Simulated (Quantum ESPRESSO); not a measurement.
# Band extrema and thermoelectric coefficients of NaLaTe2 (invented, started as CuAu-ordered zincblende), part 4 of 7

Aim: where do the bands of NaLaTe2 (invented, started as CuAu-ordered zincblende) have their extrema, how heavy are electrons and holes, and what Seebeck coefficient follows?

Quantum ESPRESSO 7.5; DFT PBEsol, scalar-relativistic, plane waves, GBRV ultrasoft pseudopotentials.

So far, gap on the ground-state mesh (eV): step 2 (a first look on a coarse mesh) 1.87; step 3 (relaxation) 2.18. The relaxed cell has a = 4.991, c = 7.228 Å (conventional setting).

## Step 5: Bands over the whole zone

A mesh of 12×12×8 points at fixed density shows where the extrema lie and feeds the interpolation.

nscf.in reads:

```
 &control
  verbosity = 'high'
    calculation='nscf',
    prefix='x',
    outdir='./tmp',
    pseudo_dir='./pseudo',
 /
 &system
  nbnd = 26
    ibrav=0,
    nat=4,
    ntyp=3,
    ecutwfc=45.0,
    ecutrho=270.0,
    occupations='fixed',
 /
 &electrons
  diago_full_acc = .true.
  diago_thr_init = 1.0d-9
    conv_thr=1.0d-12,
    mixing_beta=0.7,
    electron_maxstep=100,
 /
ATOMIC_SPECIES
 Na     22.9898  Na.upf
 La    138.9055  La.upf
 Te    127.6000  Te.upf
CELL_PARAMETERS angstrom
     4.990929719    0.000000000    0.000000000
     0.000000000    4.990929719    0.000000000
     0.000000000    0.000000000    7.228454921
ATOMIC_POSITIONS crystal
 Na     0.000000000   0.000000000   0.000000000
 La     0.500000000   0.500000000   0.500000000
 Te     0.000000000   0.500000000   0.253769319
 Te     0.500000000   0.000000000   0.746230681
K_POINTS automatic
 12 12 8 0 0 0
```

The run is started by

```sh
> OMP_NUM_THREADS=1 mpirun -n 4 pw.x -nk 4 -in nscf.in > nscf.out
```

The log of the run:

```text
[banner, memory and clock lines left out]
Program PWSCF v.7.5

     Atomic positions and unit cell read from directory:
     ./tmp/x.save/

     Message from routine setup:
     using ibrav=0 with symmetry is DISCOURAGED, use correct ibrav instead

     G-vector sticks info

     bravais-lattice index     =            0
     lattice parameter (alat)  =       9.4315  a.u.
     unit-cell volume          =    1215.0803 (a.u.)^3
     number of atoms/cell      =            4
     number of atomic types    =            3
     number of electrons       =        32.00
     number of Kohn-Sham states=           26
     kinetic-energy cutoff     =      45.0000  Ry
     charge density cutoff     =     270.0000  Ry
     Exchange-correlation= SLA  PW   PSX  PSC
                           (   1   4  10   8   0   0   0)

     celldm(1)=   9.431490  celldm(2)=   0.000000  celldm(3)=   0.000000
     celldm(4)=   0.000000  celldm(5)=   0.000000  celldm(6)=   0.000000

     crystal axes: (cart. coord. in units of alat)
               a(1) = (   1.000000   0.000000   0.000000 )
               a(2) = (   0.000000   1.000000   0.000000 )
               a(3) = (   0.000000   0.000000   1.448318 )

     reciprocal axes: (cart. coord. in units 2 pi/alat)
               b(1) = (  1.000000  0.000000  0.000000 )
               b(2) = (  0.000000  1.000000  0.000000 )
               b(3) = (  0.000000  0.000000  0.690456 )

     PseudoPot. # 1 for Na read from file:
     ./pseudo/Na.upf
     Pseudo is Ultrasoft, Zval =  9.0
     Using radial grid of  819 points,  5 beta functions with:
                l(1) =   0
                l(2) =   0
                l(3) =   1
                l(4) =   1
                l(5) =   2
     Q(r) pseudized with  8 coefficients,  rinner =    1.250   1.250   1.250
                                                       1.250   1.250

     PseudoPot. # 2 for La read from file:
     ./pseudo/La.upf
     Pseudo is Ultrasoft + core correction, Zval = 11.0
     Using radial grid of  995 points,  8 beta functions with:
                l(1) =   0
                l(2) =   0
                l(3) =   1
                l(4) =   1
                l(5) =   2
                l(6) =   2
                l(7) =   3
                l(8) =   3
     Q(r) pseudized with  8 coefficients,  rinner =    1.700   1.700   1.700
                                                       1.700   1.700   1.700
                                                       1.700

     PseudoPot. # 3 for Te read from file:
     ./pseudo/Te.upf
     Pseudo is Ultrasoft + core correction, Zval =  6.0
     Using radial grid of  891 points,  5 beta functions with:
                l(1) =   0
                l(2) =   0
                l(3) =   1
                l(4) =   1
                l(5) =   2
     Q(r) pseudized with  6 coefficients,  rinner =    1.800   1.800   1.800
                                                       1.800   1.800

     atomic species   valence    mass     pseudopotential
     Na                9.00    22.98980     Na( 1.00)
     La               11.00   138.90550     La( 1.00)
     Te                6.00   127.60000     Te( 1.00)

      8 Sym. Ops. (no inversion) found

   Cartesian axes

     site n.     atom                  positions (alat units)
         1        Na     tau(   1) = (   0.0000000   0.0000000   0.0000000  )
         2        La     tau(   2) = (   0.5000000   0.5000000   0.7241592  )
         3        Te     tau(   3) = (   0.0000000   0.5000000   0.3675388  )
         4        Te     tau(   4) = (   0.5000000   0.0000000   1.0807796  )

   Crystallographic axes

     site n.     atom                  positions (cryst. coord.)
         1        Na     tau(   1) = (  0.0000000  0.0000000  0.0000000  )
         2        La     tau(   2) = (  0.5000000  0.5000000  0.5000000  )
         3        Te     tau(   3) = (  0.0000000  0.5000000  0.2537693  )
         4        Te     tau(   4) = (  0.5000000  0.0000000  0.7462307  )

     number of k points=   140
                       cart. coord. in units 2pi/alat
        k(    1) = (   0.0000000   0.0000000   0.0000000), wk =   0.0017361
        k(    2) = (   0.0000000   0.0000000   0.0863070), wk =   0.0034722
        k(    3) = (   0.0000000   0.0000000   0.1726140), wk =   0.0034722
        k(    4) = (   0.0000000   0.0000000   0.2589210), wk =   0.0034722
        k(    5) = (   0.0000000   0.0000000  -0.3452280), wk =   0.0017361
        k(    6) = (   0.0000000   0.0833333   0.0000000), wk =   0.0069444
        [...]

                       cryst. coord.
        k(    1) = (   0.0000000   0.0000000   0.0000000), wk =   0.0017361
        k(    2) = (   0.0000000   0.0000000   0.1250000), wk =   0.0034722
        k(    3) = (   0.0000000   0.0000000   0.2500000), wk =   0.0034722
        k(    4) = (   0.0000000   0.0000000   0.3750000), wk =   0.0034722
        k(    5) = (   0.0000000   0.0000000  -0.5000000), wk =   0.0017361
        k(    6) = (   0.0000000   0.0833333   0.0000000), wk =   0.0069444
        [...]

     Dense  grid:    91059 G-vectors     FFT dimensions: (  50,  50,  72)

     Smooth grid:    49603 G-vectors     FFT dimensions: (  45,  45,  60)

     Dynamical RAM for                 wfc:       2.46 MB

     Dynamical RAM for     wfc (w. buffer):       2.46 MB

     Dynamical RAM for           str. fact:       4.17 MB

     Dynamical RAM for           local pot:       0.00 MB

     Dynamical RAM for          nlocal pot:       6.71 MB

     Dynamical RAM for                qrad:       9.50 MB

     Dynamical RAM for          rho,v,vnew:       8.29 MB

     Dynamical RAM for           G-vectors:       5.59 MB

     Dynamical RAM for          h,s,v(r/c):       0.12 MB

     Dynamical RAM for          <psi|beta>:       0.03 MB

     Dynamical RAM for                 psi:       4.91 MB

     Dynamical RAM for                hpsi:       4.91 MB

     Dynamical RAM for                spsi:       4.91 MB

     Dynamical RAM for      wfcinit/wfcrot:       4.93 MB

     Dynamical RAM for           addusdens:     194.52 MB

     The potential is recalculated from file :
     ./tmp/x.save/charge-density

     negative rho (up, down):  5.522E-02 0.000E+00
     Starting wfcs are   33 randomized atomic wfcs

     Band Structure Calculation
     Davidson diagonalization with overlap

     Computing kpt #:     1  of    35 on this pool

     Computing kpt #:     2  of    35 on this pool

     Computing kpt #:     3  of    35 on this pool

     Computing kpt #:     4  of    35 on this pool

     Computing kpt #:     5  of    35 on this pool

     Computing kpt #:     6  of    35 on this pool

     Computing kpt #:     7  of    35 on this pool

     Computing kpt #:     8  of    35 on this pool

     Computing kpt #:     9  of    35 on this pool

     Computing kpt #:    10  of    35 on this pool

     Computing kpt #:    11  of    35 on this pool

     Computing kpt #:    12  of    35 on this pool

     Computing kpt #:    13  of    35 on this pool

     Computing kpt #:    14  of    35 on this pool

     Computing kpt #:    15  of    35 on this pool

     Computing kpt #:    16  of    35 on this pool

[...]
Computing kpt #:    28  of    35 on this pool

     Computing kpt #:    29  of    35 on this pool

     Computing kpt #:    30  of    35 on this pool

     Computing kpt #:    31  of    35 on this pool

     Computing kpt #:    32  of    35 on this pool

     Computing kpt #:    33  of    35 on this pool

     Computing kpt #:    34  of    35 on this pool

     Computing kpt #:    35  of    35 on this pool

     ethr =  1.00E-09,  avg # of iterations = 38.3

     End of band structure calculation

          k = 0.0000 0.0000 0.0000 (  6169 PWs)   bands (ev):

   -48.1524 -29.6344 -20.2434 -20.2434 -20.2368 -13.3938 -13.2755 -13.2755
    -6.8331  -6.4093   0.8042   1.5652   1.5652   1.6797   2.3755   2.3755
     4.7072   5.1856   5.3234   5.3715   5.3715   5.4447   5.4447   5.4569
     5.7548   5.7836

          k = 0.0000 0.0000 0.0863 (  6173 PWs)   bands (ev):

   -48.1524 -29.6344 -20.2434 -20.2434 -20.2368 -13.3940 -13.2755 -13.2755
    -6.8203  -6.4225   0.8165   1.5482   1.5482   1.6352   2.3999   2.3999
     4.7656   5.1757   5.3231   5.3706   5.3706   5.4117   5.4448   5.4448
     5.7562   5.8689

          k = 0.0000 0.0000 0.1726 (  6177 PWs)   bands (ev):

   -48.1524 -29.6344 -20.2434 -20.2434 -20.2368 -13.3944 -13.2755 -13.2755
    -6.7853  -6.4587   0.8523   1.5105   1.5105   1.5254   2.4558   2.4558
     4.8972   5.1725   5.3225   5.3538   5.3683   5.3683   5.4450   5.4450
     5.7598   6.0159

          k = 0.0000 0.0000 0.2589 (  6197 PWs)   bands (ev):

   -48.1524 -29.6344 -20.2434 -20.2434 -20.2368 -13.3948 -13.2755 -13.2755
    -6.7399  -6.5052   0.9021   1.4061   1.4766   1.4766   2.5081   2.5081
     5.0136   5.1998   5.3005   5.3218   5.3658   5.3658   5.4453   5.4453
     5.7633   6.2262

     [... levels at further points cut ...]
          k =-0.5000-0.5000-0.3452 (  6208 PWs)   bands (ev):

   -48.1524 -29.6296 -20.2446 -20.2446 -20.2363 -13.3883 -13.3883 -13.3353
    -6.3995  -6.3995   1.1154   1.1905   1.5049   1.7253   2.0881   2.0881
     4.9775   4.9775   5.2590   5.2823   5.2823   5.3470   5.4161   5.4161
     5.4231   6.0946

     highest occupied, lowest unoccupied level (ev):     2.5291    4.7072

     XML data file, pseudopotentials, collected wavefunctions
```

The job ended after 73 s (4 MPI ranks of Arm Neoverse V2, shared host; peak memory 0.26 GiB; 4.9 min of CPU time).

This step gave:

```
gap on the band mesh : 2.178 eV
```

(Part 4 of 7 ends here.)

[Launcher and loader lines and one remark on files are left out of these logs.]

[Logs are printed without paths, hosts, clocks, repeated set-up lines and the standing remarks that a program may print on its own settings, such as how far it seeks lower states.]

[Hosts, paths, dates, database ids (printed as entryN), source tags and the programs' standing remarks are cut or masked in the printed files.]
